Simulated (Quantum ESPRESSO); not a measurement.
# antimonene, 1 layer, rectangular cell: a series in strain along the second axis, part 3 of 7

What law, if any, do the results for antimonene, 1 layer, rectangular cell follow against strain along the second axis?

Quantum ESPRESSO 7.5; plane-wave DFT, PBE, GBRV ultrasoft pseudopotentials.

So far. Step 2 (Variable-cell relaxation of the reference):  The last row is no step: it is a fresh SCF in the final cell with a new plane-wave basis, +0 meV from the row before. Step 3 (Relaxing the ions, -4 %): The relaxation lowers the energy by 4 meV an atom.

**4. SCF with pw.x, -4 %**

The self-consistent run of this member.

The input, m0.scf.in:

```
&control
  prefix = 'm0.scf'
  outdir = './out'
  pseudo_dir = './pseudo'
  calculation = 'scf'
  tprnfor = .true.
/
&system
  ibrav = 0
  nat = 4
  ntyp = 1
  ecutwfc = 40
  ecutrho = 200
  occupations = 'smearing'
  smearing = 'fd'
  degauss = 0.002
  nbnd = 34
/
&electrons
  conv_thr = 1e-09
  mixing_beta = 0.4
  electron_maxstep = 120
  mixing_mode = 'plain'
/
ATOMIC_SPECIES
  Sb  121.7600  sb_pbe_v1.4.uspp.F.UPF
CELL_PARAMETERS angstrom
  4.11872139900000 0.00000000000000 0.00000000000000
  0.00000000000000 6.84758370048000 0.00000000000000
  0.00000000000000 0.00000000000000 16.65000000000000
ATOMIC_POSITIONS crystal
  Sb  0.500000000000 0.168771822500 0.449937952900
  Sb  0.000000000000 0.668770105000 0.449936945900
  Sb  0.000000000000 0.331229895000 0.550063054100
  Sb  0.500000000000 0.831228177500 0.550062047100
K_POINTS automatic
  8 4 1 0 0 0
```

Launch:

```sh
OMP_NUM_THREADS=1 mpirun -n 4 pw.x -nk 2 -in m0.scf.in > m0.scf.out
```

The program printed:

```text
[banner, memory and clock lines left out]
Program PWSCF v.7.5 starts
[citation notice left out]

[...]
Message from routine setup:
[...]
bravais-lattice index     =            0
     lattice parameter (alat)  =       7.7833  a.u.
     unit-cell volume          =    3168.9151 (a.u.)^3
     number of atoms/cell      =            4
     number of atomic types    =            1
     number of electrons       =        60.00
     number of Kohn-Sham states=           34
     kinetic-energy cutoff     =      40.0000  Ry
     charge density cutoff     =     200.0000  Ry
     scf convergence threshold =      1.0E-09
     mixing beta               =       0.4000
     number of iterations used =            8  plain     mixing
     Exchange-correlation=  SLA  PW   PBX  PBC
                           (   1   4   3   4   0   0   0)

[...]
PseudoPot. # 1 for Sb read from file:
     ./pseudo/sb_pbe_v1.4.uspp.F.UPF
     Pseudo is Ultrasoft + core correction, Zval = 15.0
     Generated by new atomic code, or converted to UPF format
     Using radial grid of  891 points,  6 beta functions with:
                l(1) =   0
                l(2) =   0
                l(3) =   1
                l(4) =   1
                l(5) =   2
                l(6) =   2
     Q(r) pseudized with  8 coefficients,  rinner =    1.350   1.350   1.350
                                                       1.350   1.350

     atomic species   valence    mass     pseudopotential
     Sb               15.00   121.76000     Sb( 1.00)

      4 Sym. Ops., with inversion, found

[...]
number of k points=    15  Fermi-Dirac smearing, width (Ry)=  0.0020
[...]
Dense  grid:   151305 G-vectors     FFT dimensions: (  36,  60, 144)

     Smooth grid:   108353 G-vectors     FFT dimensions: (  32,  54, 128)

     Initial potential from superposition of free atoms

     starting charge      55.9999, renormalised to      60.0000

     negative rho (up, down):  1.055E-03 0.000E+00
     Starting wfcs are   36 randomized atomic wfcs

     per-process dynamical memory:    80.6 Mb

     Self-consistent Calculation

     iteration #  1     ecut=    40.00 Ry     beta= 0.40
     Davidson diagonalization with overlap
     ethr =  1.00E-02,  avg # of iterations =  3.7

     negative rho (up, down):  1.997E-04 0.000E+00

     total energy              =    -739.23622021 Ry
     estimated scf accuracy    <       4.37605746 Ry

     iteration #  2     ecut=    40.00 Ry     beta= 0.40
[...]
negative rho (up, down):  9.072E-05 0.000E+00

[...]
total energy              =    -739.72736952 Ry
     estimated scf accuracy    <       0.25624801 Ry

     iteration #  3     ecut=    40.00 Ry     beta= 0.40
[...]
negative rho (up, down):  2.392E-04 0.000E+00

[...]
total energy              =    -739.77676912 Ry
     estimated scf accuracy    <       0.01366655 Ry

     iteration #  4     ecut=    40.00 Ry     beta= 0.40
[...]
negative rho (up, down):  4.135E-04 0.000E+00

[...]
total energy              =    -739.77755220 Ry
     estimated scf accuracy    <       0.00191150 Ry

     iteration #  5     ecut=    40.00 Ry     beta= 0.40
[...]
negative rho (up, down):  3.912E-04 0.000E+00

[...]
total energy              =    -739.77767248 Ry
     estimated scf accuracy    <       0.00004994 Ry

     iteration #  6     ecut=    40.00 Ry     beta= 0.40
[...]
negative rho (up, down):  4.062E-04 0.000E+00

[...]
total energy              =    -739.77768402 Ry
     estimated scf accuracy    <       0.00000977 Ry

     iteration #  7     ecut=    40.00 Ry     beta= 0.40
[...]
negative rho (up, down):  4.222E-04 0.000E+00

[...]
total energy              =    -739.77768627 Ry
     estimated scf accuracy    <       0.00000162 Ry

     iteration #  8     ecut=    40.00 Ry     beta= 0.40
[...]
negative rho (up, down):  4.334E-04 0.000E+00

[...]
total energy              =    -739.77768658 Ry
     estimated scf accuracy    <       0.00000014 Ry

     iteration #  9     ecut=    40.00 Ry     beta= 0.40
[...]
negative rho (up, down):  4.410E-04 0.000E+00

[...]
total energy              =    -739.77768665 Ry
     estimated scf accuracy    <       0.00000002 Ry

     iteration # 10     ecut=    40.00 Ry     beta= 0.40
[...]
negative rho (up, down):  4.459E-04 0.000E+00

[...]
total energy              =    -739.77768670 Ry
     estimated scf accuracy    <          1.7E-09 Ry

     iteration # 11     ecut=    40.00 Ry     beta= 0.40
[...]
negative rho (up, down):  4.537E-04 0.000E+00

[...]
End of self-consistent calculation

          k = 0.0000 0.0000 0.0000 ( 13531 PWs)   bands (ev):

   -29.6902 -29.6856 -29.6756 -29.6201 -29.6139 -29.6071 -29.5875 -29.5720
   -29.5517 -29.5490 -29.5468 -29.5125 -29.5037 -29.5001 -29.4983 -29.4733
   -29.4628 -29.4211 -29.4179 -29.4100 -12.5572 -10.3805  -8.8482  -7.5413
    -4.1780  -2.8336  -2.6076  -1.8908  -1.0583  -0.7358   0.4019   0.7509
     1.2328   2.0153

          k = 0.0000 0.1504 0.0000 ( 13554 PWs)   bands (ev):

   -29.6842 -29.6820 -29.6771 -29.6301 -29.6084 -29.6067 -29.6017 -29.5721
   -29.5689 -29.5472 -29.5284 -29.5119 -29.5019 -29.5007 -29.4851 -29.4696
   -29.4648 -29.4205 -29.4198 -29.4183 -12.3736 -11.0166  -8.1772  -7.5019
    -4.2616  -2.6549  -2.1611  -2.1153  -1.7870  -1.4636   0.0948   0.9419
     1.7141   2.1138

[...]
the Fermi energy is    -0.3336 ev

!    total energy              =    -739.77768672 Ry
     estimated scf accuracy    <          8.8E-10 Ry
     smearing contrib. (-TS)   =      -0.00000000 Ry
     internal energy E=F+TS    =    -739.77768672 Ry

     The total energy is F=E-TS. E is the sum of the following terms:
     one-electron contribution =   -1840.51219666 Ry
     hartree contribution      =     930.63182733 Ry
     xc contribution           =    -176.08552940 Ry
     ewald contribution        =     346.18821201 Ry

     convergence has been achieved in  11 iterations

     negative rho (up, down):  4.537E-04 0.000E+00

     Forces acting on atoms (cartesian axes, Ry/au):

     atom    1 type  1   force =     0.00000000    0.00003563   -0.00006344
     atom    2 type  1   force =     0.00000000    0.00001134   -0.00006062
     atom    3 type  1   force =     0.00000000   -0.00001134    0.00006062
     atom    4 type  1   force =     0.00000000   -0.00003563    0.00006344

     Total force =     0.000135     Total SCF correction =     0.000146
     SCF correction compared to forces is large: reduce conv_thr to get better values

[...]
```

Elapsed: 43 s, on 4 MPI ranks of Arm Neoverse V1, shared host; peak memory 0.89 GiB; 2.9 min of CPU time.

Numbers from this step:

| Item | Value |
| --- | --- |
| free energy | -10065.1882 eV |
| Fermi energy | -0.3336 eV |
| valence top, on the run's zero | -0.7358 eV |
| conduction bottom, on the run's zero | 0.09485 eV |
| gap by band count | 0.8307 eV |

**5. Potential by pp.x, -4 %**

plot_num = 11 writes the bare and Hartree potential, from which vacuum levels or, in a crystal, the mean potential are read.

The input, m0.pot.in:

```
&inputpp
  prefix = 'm0.scf'
  outdir = './out'
  filplot = 'm0.pot.dat'
  plot_num = 11
/
```

Launch:

```sh
OMP_NUM_THREADS=1 mpirun -n 4 pp.x -in m0.pot.in > m0.pot.out
```

The program printed:

```text
[banner, memory and clock lines left out]
Program POST-PROC v.7.5 starts

          URL

     ./out/m0.scf.save/

     IMPORTANT: XC functional enforced from input :
     Exchange-correlation= PBE
                           (   1   4   3   4   0   0   0)
     Any further DFT definition will be discarded
     Please, verify this is what you really want

     negative rho (up, down):  4.537E-04 0.000E+00

     Calling punch_plot, plot_num =  11
     Writing data to file  m0.pot.dat
     Message from routine chdens:
     namelist plot not found or invalid, exiting
```

Elapsed: 1 s, on 4 MPI ranks; peak memory 0.15 GiB; 3.8 s of CPU time.

Numbers from this step:

| Item | Value |
| --- | --- |
| slope of the potential above | 2.17e-4 eV/Å |
| upper vacuum line continued to the top atoms, over the valence top | 4.416 eV |
| slope of the potential below | -1.81e-4 eV/Å |
| lower vacuum line continued to the bottom atoms, over the valence top | 4.416 eV |
| vacuum level at the upper face over the valence top of the mesh | 4.417 eV |
| vacuum level at the lower face over the valence top of the mesh | 4.417 eV |

Electrostatic potential energy of an electron; zero at the highest filled level of the SCF mesh. Table of potential energy, planar mean by z:

| z (Å) | potential energy, planar mean (eV) |
| --- | --- |
| 0.0 | 4.42 |
| 0.5 | 4.42 |
| 1.0 | 4.42 |
| 1.5 | 4.42 |
| 2.0 | 4.42 |
| 2.5 | 4.42 |
| 3.0 | 4.42 |
| 3.5 | 4.42 |
| 4.0 | 4.41 |
| 4.5 | 4.40 |
| 5.0 | 4.35 |
| 5.5 | 4.16 |
| 6.0 | 3.50 |
| 6.5 | 1.07 |
| 7.0 | -5.99 |
| 7.5 | -10.6 |
| 8.0 | -7.43 |
| 8.5 | -6.09 |
| 9.0 | -10.3 |
| 9.5 | -8.10 |
| 10.0 | -0.617 |
| 10.5 | 3.06 |
| 11.0 | 4.05 |
| 11.5 | 4.31 |
| 12.0 | 4.39 |
| 12.5 | 4.41 |
| 13.0 | 4.41 |
| 13.5 | 4.42 |
| 14.0 | 4.42 |
| 14.5 | 4.42 |
| 15.0 | 4.42 |
| 15.5 | 4.42 |
| 16.0 | 4.42 |
| 16.5 | 4.42 |

(Part 3 of 7 ends here.)

[Logs are printed without paths, hosts, clocks, repeated set-up lines and the standing remarks that a program may print on its own settings, such as how far it seeks lower states.]

[Hosts, paths, dates, database ids (printed as entryN), source tags and the programs' standing remarks are cut or masked in the printed files.]

[Maps of the electrostatic potential energy from the unnamed code leave out the sawtooth potential of an applied field or a dipole correction, so their vacuum need not be flat; planar profiles and work functions include it.]
